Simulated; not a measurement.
# Pd/BeO/Pd: conductance against the thickness of the layer, part 2 of 6

How fast does the current through Pd/BeO/Pd fall with each added layer? Both electrodes are Pd fcc(111); the barrier is BeO wurtzite(0001) (whole bilayers). In the first transport cell, after relaxation, the nearest pair of electrode and barrier is Pd–O at 2.79 Å, at a slant, too long for a bond, at the lower face and Pd–O at 2.75 Å, along the normal, at the upper one. A gap without bonds adds to the barrier. All share a net of side 2.748 Å, which strains the lower electrode by -1.4 % and the barrier by +1.4 %, against typed lattice constants near PBE's. The first steps treat the bulk electrodes alone.

PBE DFT, plane waves, PAW files (the session's first sound run).

So far: The structure; The strained electrode.

### Step 3. Relaxing the interfaces

System of this step: Pd/BeO/Pd. The cell holds 16 atoms: 8 Pd, 4 O and 4 Be. Cell: a = 2.748 Å, b = 2.748 Å, c = 40.027 Å, α = 90.0°, β = 90.0°, γ = 120.0°. Vacuum lies along c.

Tunnelling depends exponentially on distance, so the interfaces are relaxed first. A short slab in vacuum serves: only the barrier and the layers next to it are taken over, and later cells can add or drop layers in the barrier's middle. The dipole correction removes the field that unlike faces would set up across the vacuum.

input.yaml reads:

```yaml
crystal:
  lattice:
    - [2.748, 0.0, 0.0]
    - [-1.374, 2.3798378096, 0.0]
    - [0.0, 0.0, 40.0265700506]
  atoms:
    - { symbol: Pd, position: [0.0, 0.0, 0.1998672379] }
    - { symbol: Pd, position: [0.33333333, 0.66666667, 0.2572411093] }
    - { symbol: Pd, position: [0.66666667, 0.33333333, 0.3146149806] }
    - { symbol: Pd, position: [0.0, 0.0, 0.3719888519] }
    - { symbol: O, position: [0.33333333, 0.66666667, 0.4063610779] }
    - { symbol: Be, position: [0.66666667, 0.33333333, 0.419749381] }
    - { symbol: O, position: [0.66666667, 0.33333333, 0.4607850743] }
    - { symbol: Be, position: [0.33333333, 0.66666667, 0.4741733774] }
    - { symbol: O, position: [0.33333333, 0.66666667, 0.5152090707] }
    - { symbol: Be, position: [0.66666667, 0.33333333, 0.5285973738] }
    - { symbol: O, position: [0.66666667, 0.33333333, 0.5696330671] }
    - { symbol: Be, position: [0.33333333, 0.66666667, 0.5830213702] }
    - { symbol: Pd, position: [0.66666667, 0.33333333, 0.6280111481] }
    - { symbol: Pd, position: [0.0, 0.0, 0.6853850194] }
    - { symbol: Pd, position: [0.33333333, 0.66666667, 0.7427588907] }
    - { symbol: Pd, position: [0.66666667, 0.33333333, 0.8001327621] }
kpoints:
  mp_grid: { grid: [12, 12, 1] }
scf:
  occupations: { method: fermi_dirac, width: 0.1 }
  max_iter: 150
hamiltonian:
  xc: pbe
efield:
  axis: 3
  dipole_correction: true
relax:
  f_tol: 0.04
  max_steps: 60
output:
  forces: true
```

Command:

```sh
dft run input.yaml --threads 4 --pin off --max-ram 10240MiB --backend cpu --events-out ev --progress --plain --runs-dir out
```

Numbers of over 12 decimals in the logs are rounded to 6 here.

Output:

```text
[...]
Crystal: 16 atoms, lattice volume = 261.766 Å³
Basis set: ecut = 420 eV, 5107 PW (Γ), exchange–correlation on 40×40×540 points (8 copies of the dense FFT grid, shifted against one another)
Bands: 106, of which v1, the nominal top of the filled ones, is band 88 counted from 1 (87 counted from 0)
Symmetry: 6 space group operations
[...]
k-points: 19 of 144 (time reversal used)
[...]
SCF iter   1: F=—  HF=-58433.738342 eV  |F-HF|=—  |Δ(HF+E_count)|=         —  Δρ=7.18e-2  dr2=9.31e2  ethr=1.77e-3  p=-0.067 e·Å  D=-4.65e-2 V/Å  ΔV_dip=1.86 eV  dr2_dipole=1.04e3  V_vac-E_F(+/−)=5.33/3.46 eV  ⟨swp⟩=8.0  Hψ=9536  notcnv=0  defer=62
efield: sawtooth ramp at fractional position 0.9500 (placed from the atoms, in the widest stretch of the axis that holds none; the zero of the levels goes with the place), width 0.1000; the density the first Hamiltonian is built on has a dipole p = -0.067 e·Å; the dipole correction subtracts the counter field D = -4.65e-2 V/Å, which shifts the + side's vacuum level by +1.86 eV against the − side's; the planar-averaged density in the ramp window peaks in size at 1.2e-4 e/Å³
[...]
SCF iter   2: F=—  HF=-58438.648173 eV  |F-HF|=—  |Δ(HF+E_count)|=    4.91e0  Δρ=1.25e-1  dr2=1.44e3  ethr=1.77e-3  p=-0.036 e·Å  D=-2.47e-2 V/Å  ΔV_dip=0.99 eV  dr2_dipole=1.41e3  V_vac-E_F(+/−)=3.15/2.16 eV  ⟨swp⟩=3.1  Hψ=4005  notcnv=0  defer=94
[...]
SCF iter  14: F=-58430.098398 eV  HF=-58430.098413 eV  |F-HF|=1.47e-5  |Δ(HF+E_count)|=   4.22e-6  Δρ=2.76e-5  dr2=8.56e-6  ethr=2.27e-8  p=-0.001 e·Å  D=-4.43e-4 V/Å  ΔV_dip=0.02 eV  dr2_dipole=6.89e-6  V_vac-E_F(+/−)=5.26/5.25 eV  ⟨swp⟩=4.0  Hψ=7829  notcnv=0
SCF 1 converged in 14 iterations: F = -58430.098398 eV  dr2 = 8.56e-6
[...]
relax step   1: F+E_penalty+E_count = -58430.09839811 eV  Δ(F+E_penalty+E_count) = +0.000e0 eV  max|allowed force component| = 6.954e0 eV/Å  Δτ_max = 0.0000 Å  (14 SCF iters, dr2 threshold 4.00e-5 eV, accepted)
[...]
SCF iter   1: F=—  HF=-58431.796417 eV  |F-HF|=—  |Δ(HF+E_count)|=         —  Δρ=1.57e-2  dr2=2.52e0  ethr=1.37e-3  p=-0.001 e·Å  D=-4.43e-4 V/Å  ΔV_dip=0.02 eV  dr2_dipole=5.89e-2  V_vac-E_F(+/−)=5.25/5.24 eV  ⟨swp⟩=1.0  Hψ=7921  notcnv=0  defer=100
efield: sawtooth ramp at fractional position 0.9500 (handed on by an earlier solve), width 0.1000; the density the first Hamiltonian is built on has a dipole p = -0.001 e·Å; the dipole correction subtracts the counter field D = -4.43e-4 V/Å, which shifts the + side's vacuum level by +0.02 eV against the − side's; the planar-averaged density in the ramp window peaks in size at 5.9e-6 e/Å³
[...]
SCF iter   2: F=—  HF=-58431.686194 eV  |F-HF|=—  |Δ(HF+E_count)|=   1.10e-1  Δρ=1.02e-2  dr2=6.54e-1  ethr=1.37e-3  p=-0.000 e·Å  D=-7.99e-5 V/Å  ΔV_dip=0.00 eV  dr2_dipole=1.24e-1  V_vac-E_F(+/−)=5.14/5.13 eV  ⟨swp⟩=3.1  Hψ=3608  notcnv=0  defer=103
[...]
SCF iter   9: F=-58431.602098 eV  HF=-58431.602138 eV  |F-HF|=4.00e-5  |Δ(HF+E_count)|=   1.44e-6  Δρ=7.65e-5  dr2=4.45e-5  ethr=5.68e-8  p=-0.001 e·Å  D=-6.78e-4 V/Å  ΔV_dip=0.03 eV  dr2_dipole=5.51e-7  V_vac-E_F(+/−)=5.26/5.23 eV  ⟨swp⟩=3.2  Hψ=7196  notcnv=0
SCF 2 converged in 9 iterations: F = -58431.602098 eV  dr2 = 4.45e-5
relax step   2: F+E_penalty+E_count = -58431.60209846 eV  Δ(F+E_penalty+E_count) = -1.504e0 eV  max|allowed force component| = 3.229e0 eV/Å  Δτ_max = 0.1991 Å  (9 SCF iters, dr2 threshold 1.00e-4 eV, accepted)
[...]
SCF iter   9: F=-58432.244460 eV  HF=-58432.244479 eV  |F-HF|=1.82e-5  |Δ(HF+E_count)|=   3.08e-6  Δρ=4.52e-5  dr2=1.97e-5  ethr=5.10e-8  p=-0.002 e·Å  D=-1.26e-3 V/Å  ΔV_dip=0.05 eV  dr2_dipole=5.38e-7  V_vac-E_F(+/−)=5.26/5.21 eV  ⟨swp⟩=4.0  Hψ=6170  notcnv=0
SCF 3 converged in 9 iterations: F = -58432.244460 eV  dr2 = 1.97e-5
[...]
relax step   3: F+E_penalty+E_count = -58432.24446032 eV  Δ(F+E_penalty+E_count) = -6.424e-1 eV  max|allowed force component| = 4.993e-1 eV/Å  Δτ_max = 0.1906 Å  (9 SCF iters, dr2 threshold 1.00e-4 eV, accepted)
[...]
relax step   4: F+E_penalty+E_count = -58432.47085516 eV  Δ(F+E_penalty+E_count) = -2.264e-1 eV  max|allowed force component| = 5.165e-1 eV/Å  Δτ_max = 0.1962 Å  (9 SCF iters, dr2 threshold 1.56e-5 eV, accepted)
[...]
relax step   5: F+E_penalty+E_count = -58432.61711536 eV  Δ(F+E_penalty+E_count) = -1.463e-1 eV  max|allowed force component| = 2.520e-1 eV/Å  Δτ_max = 0.2000 Å  (9 SCF iters, dr2 threshold 1.67e-5 eV, accepted)
[...]
relax step   6: F+E_penalty+E_count = -58432.67015668 eV  Δ(F+E_penalty+E_count) = -5.304e-2 eV  max|allowed force component| = 4.212e-1 eV/Å  Δτ_max = 0.2000 Å  (9 SCF iters, dr2 threshold 1.51e-5 eV, accepted)
[...]
relax step   7: F+E_penalty+E_count = -58432.68837594 eV  Δ(F+E_penalty+E_count) = -1.822e-2 eV  max|allowed force component| = 6.088e-2 eV/Å  Δτ_max = 0.0733 Å  (8 SCF iters, dr2 threshold 4.22e-5 eV, accepted)
[...]
relax step   8: F+E_penalty+E_count = -58432.68933211 eV  Δ(F+E_penalty+E_count) = -9.562e-4 eV  max|allowed force component| = 4.426e-2 eV/Å  Δτ_max = 0.0260 Å  (10 SCF iters, accepted)
SCF iter   1: F=—  HF=-58432.689585 eV  |F-HF|=—  |Δ(HF+E_count)|=         —  Δρ=6.99e-4  dr2=6.71e-3  ethr=9.88e-6  p=-0.001 e·Å  D=-5.70e-4 V/Å  ΔV_dip=0.02 eV  dr2_dipole=6.16e-3  V_vac-E_F(+/−)=5.27/5.25 eV  ⟨swp⟩=2.6  Hψ=3713  notcnv=0  defer=138
[...]
SCF iter   9: F=-58432.689588 eV  HF=-58432.689588 eV  |F-HF|=1.20e-8  |Δ(HF+E_count)|=   1.11e-8  Δρ=9.92e-7  dr2=1.58e-8  ethr=5.68e-11  p=-0.001 e·Å  D=-5.45e-4 V/Å  ΔV_dip=0.02 eV  dr2_dipole=6.33e-10  V_vac-E_F(+/−)=5.27/5.25 eV  ⟨swp⟩=4.0  Hψ=6344  notcnv=0
[...]
SCF 9 converged in 9 iterations: F = -58432.689588 eV  dr2 = 1.58e-8
relax step   9: F+E_penalty+E_count = -58432.68958803 eV  Δ(F+E_penalty+E_count) = -2.559e-4 eV  max|allowed force component| = 8.652e-3 eV/Å  Δτ_max = 0.0067 Å  (9 SCF iters, accepted)
SCF converged after 9 iterations
Free energy (F): -58432.689588 eV
[...]
Internal energy: -58432.155266 eV  (E = F + TS)
E sigma→0 (E₀):  -58432.422427 eV
Entropy (-TS):   -0.534322 eV (-33.395 meV/atom)
Fermi energy:    8.895027 eV
Dipole field:    D = -0.000575 V/Å  (p = -0.000831 e·Å, saw-weighted, corrected)
Work function:   Φ+ = 5.2689 eV   Φ− = 5.2459 eV
Levels:          The Fermi level and band energies are counted from a zero that moves with the ramp; work functions are not
Vacuum region:   at the solve's end the planar-averaged density reaches 1.40e-5 e/Å³ inside the ramp window [0.9237, 0.0736] (bound 1e-5 e/Å³)
[...]
--- Forces (eV/Å), atoms counted from 1 ---
  atom   1  Pd     0.00000000     0.00000000     0.00061960
  atom   2  Pd     0.00000000     0.00000000    -0.00116316
  atom   3  Pd     0.00000000     0.00000000     0.00261662
  atom   4  Pd     0.00000000    -0.00000000    -0.00126161
  atom   5  O      0.00000000     0.00000000     0.00213649
  atom   6  Be     0.00000000     0.00000000     0.00122604
  atom   7  O      0.00000000    -0.00000000     0.00427447
  atom   8  Be     0.00000000    -0.00000000    -0.00415969
  atom   9  O     -0.00000000     0.00000000     0.00470717
  atom  10  Be    -0.00000000     0.00000000    -0.00865293
  atom  11  O      0.00000000    -0.00000000     0.00723864
  atom  12  Be     0.00000000    -0.00000000    -0.00601556
  atom  13  Pd     0.00000000     0.00000000     0.00288898
  atom  14  Pd     0.00000000     0.00000000    -0.00481264
  atom  15  Pd     0.00000000    -0.00000000     0.00070511
  atom  16  Pd     0.00000000    -0.00000000    -0.00036979
  max |Σ_I F_I| component: 2.23e-5 eV/Å
--- Relaxed structure (9 steps of the walk, 9 accepted, 0 SCFs on fresh bases) ---
  F+E_penalty+E_count = -58432.68958803 eV   max|allowed force component| = 8.652e-3 eV/Å
  atoms:
    - { symbol: Pd, position: [-5.48478161260336e-17, 1.6190752459683138e-17, 0.180171] }
    - { symbol: Pd, position: [0.333333, 0.666667, 0.237930] }
    - { symbol: Pd, position: [0.666667, 0.333333, 0.295093] }
    - { symbol: Pd, position: [-5.4777744977474686e-17, 1.6190752459683138e-17, 0.352331] }
    - { symbol: O, position: [0.333333, 0.666667, 0.409558] }
    - { symbol: Be, position: [0.666667, 0.333333, 0.419510] }
    - { symbol: O, position: [0.666667, 0.333333, 0.463986] }
    - { symbol: Be, position: [0.333333, 0.666667, 0.474557] }
    - { symbol: O, position: [0.333333, 0.666667, 0.518763] }
    - { symbol: Be, position: [0.666667, 0.333333, 0.529378] }
    - { symbol: O, position: [0.666667, 0.333333, 0.573718] }
    - { symbol: Be, position: [0.333333, 0.666667, 0.585025] }
    - { symbol: Pd, position: [0.666667, 0.333333, 0.642417] }
    - { symbol: Pd, position: [1.058382037259665e-17, 1.619075245968312e-17, 0.700730] }
    - { symbol: Pd, position: [0.333333, 0.666667, 0.758386] }
    - { symbol: Pd, position: [0.666667, 0.333333, 0.815977] }
```

Elapsed: 2.1 min, on 4 threads of Arm Neoverse V1, shared host; peak memory 1.1 GiB.

Step by step:

```tsv
step	energy less that of the first step (eV)	largest force component (eV/Å)
1	0.0000	6.9541
2	-1.5037	3.2289
3	-2.1461	0.4993
4	-2.3725	0.5165
5	-2.5187	0.2520
6	-2.5718	0.4212
7	-2.5900	0.0609
8	-2.5909	0.0443
9	-2.5912	0.0087
```

Forces are held to the 6 operations that the run works with; a distortion that breaks them can't arise in this run.

The atoms that moved most (Å):

```tsv
atom	dx	dy	dz	length
Pd1	0.000	0.000	-0.788	0.788
Pd4	0.000	0.000	-0.787	0.787
Pd3	0.000	0.000	-0.781	0.781
Pd2	0.000	0.000	-0.773	0.773
Pd16	0.000	0.000	0.634	0.634
Pd15	0.000	0.000	0.626	0.626
Pd14	0.000	0.000	0.614	0.614
Pd13	0.000	0.000	0.577	0.577
```

This step gave:

```
free energy  : -58432.6896 eV
Fermi energy : 8.895 eV
```

The largest force component on a free atom ends at 0.0087 eV/Å. At one or more of this run's solves the program warned of density in the dipole ramp over its bound, where dipole, forces and levels can be off.

(Continued in part 3 of 6.)

[Logs are printed without paths, hosts, clocks, repeated set-up lines and the standing remarks that a program may print on its own settings, such as how far it seeks lower states.]

[Hosts, paths, dates, database ids (printed as entryN), source tags and the programs' standing remarks are cut or masked in the printed files.]
